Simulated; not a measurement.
Entries from a set of simulations; values are calculated unless marked as measured.

### CuF (model cell, started as layered BN type): from the cell to its phonons

It takes space group P6_3/mmc (No. 194, hexagonal). Conventional cell: a = 3.534 Å, b = 3.534 Å, c = 5.532 Å, α = 90.00°, β = 90.00°, γ = 120.00°. Cu has 3 F at 2.04 Å nearest. F has 3 Cu at 2.04 Å nearest. Farther neighbours and most contacts between anions are not listed.

```xyz
4
Lattice="3.5337 0.0000 0.0000 -1.7668 3.0603 0.0000 0.0000 0.0000 5.5322" Properties=species:S:1:pos:R:3 pbc="T T T"
Cu    0.0000    2.0402    1.3831
Cu    1.7668    1.0201    4.1492
F     1.7668    1.0201    1.3831
F     0.0000    2.0402    4.1492
```

| Item | Value |
| --- | --- |
| method | DFT PBE, scalar-relativistic, plane waves, PAW |
| program | unnamed code |
| settings of one run | cutoff 420 eV, 12×12×8 k-mesh, 3×3×1 q-mesh, Methfessel-Paxton occupations, smearing width 0.15 eV |
| cost | 5 runs, 5.2 min in all on 4 threads of Arm Neoverse V2, shared host (the runs of this entry) |
| notes | The structure was built from a prototype and need not be the compound’s stable phase. This run has no spin polarisation, although Cu can carry a moment. The program’s warnings: vibrations at or below zero. The q mesh is too sparse to interpolate, so only the solved wavevectors are given. With no gap, or one that is small against the smearing, the frequencies hang on the k mesh and the smearing, most of all near Kohn anomalies. A semilocal functional can close a gap that the real compound would have, so the metallic treatment may be an artefact of the level. The starting cell was built on a prototype and not taken from a measurement, so the phase need not exist. These are harmonic frequencies at zero temperature: anharmonic shifts, linewidths and thermal expansion are left out. |
| space group after relaxation (within 0.01 Å) | P6_3/mmc |
| volume per atom | 15.0 Å³ |
| electronic character | no gap on this mesh |
| highest optical mode at the zone centre (no LO-TO term) | 102 cm⁻¹ |
| lowest optical zone-centre mode | -56.4 cm⁻¹ |
| lowest mode on the q mesh (acoustic modes at Γ apart) | -106 cm⁻¹ |
| imaginary modes on the 3×3×1 q mesh | yes |

Modes are clearly imaginary (beyond 10i cm⁻¹) at 3 of the 3 irreducible wavevectors, most at q = (0.333, 0.333, 0) (105.5i cm⁻¹), so this structure is not a minimum of the energy. The optical modes at Γ span -56 to 102 cm⁻¹ (negative means imaginary).

[Logs are printed without paths, hosts, clocks, repeated set-up lines and the standing remarks that a program may print on its own settings, such as how far it seeks lower states.]

[Hosts, paths, dates, database ids (printed as entryN), source tags and the programs' standing remarks are cut or masked in the printed files.]
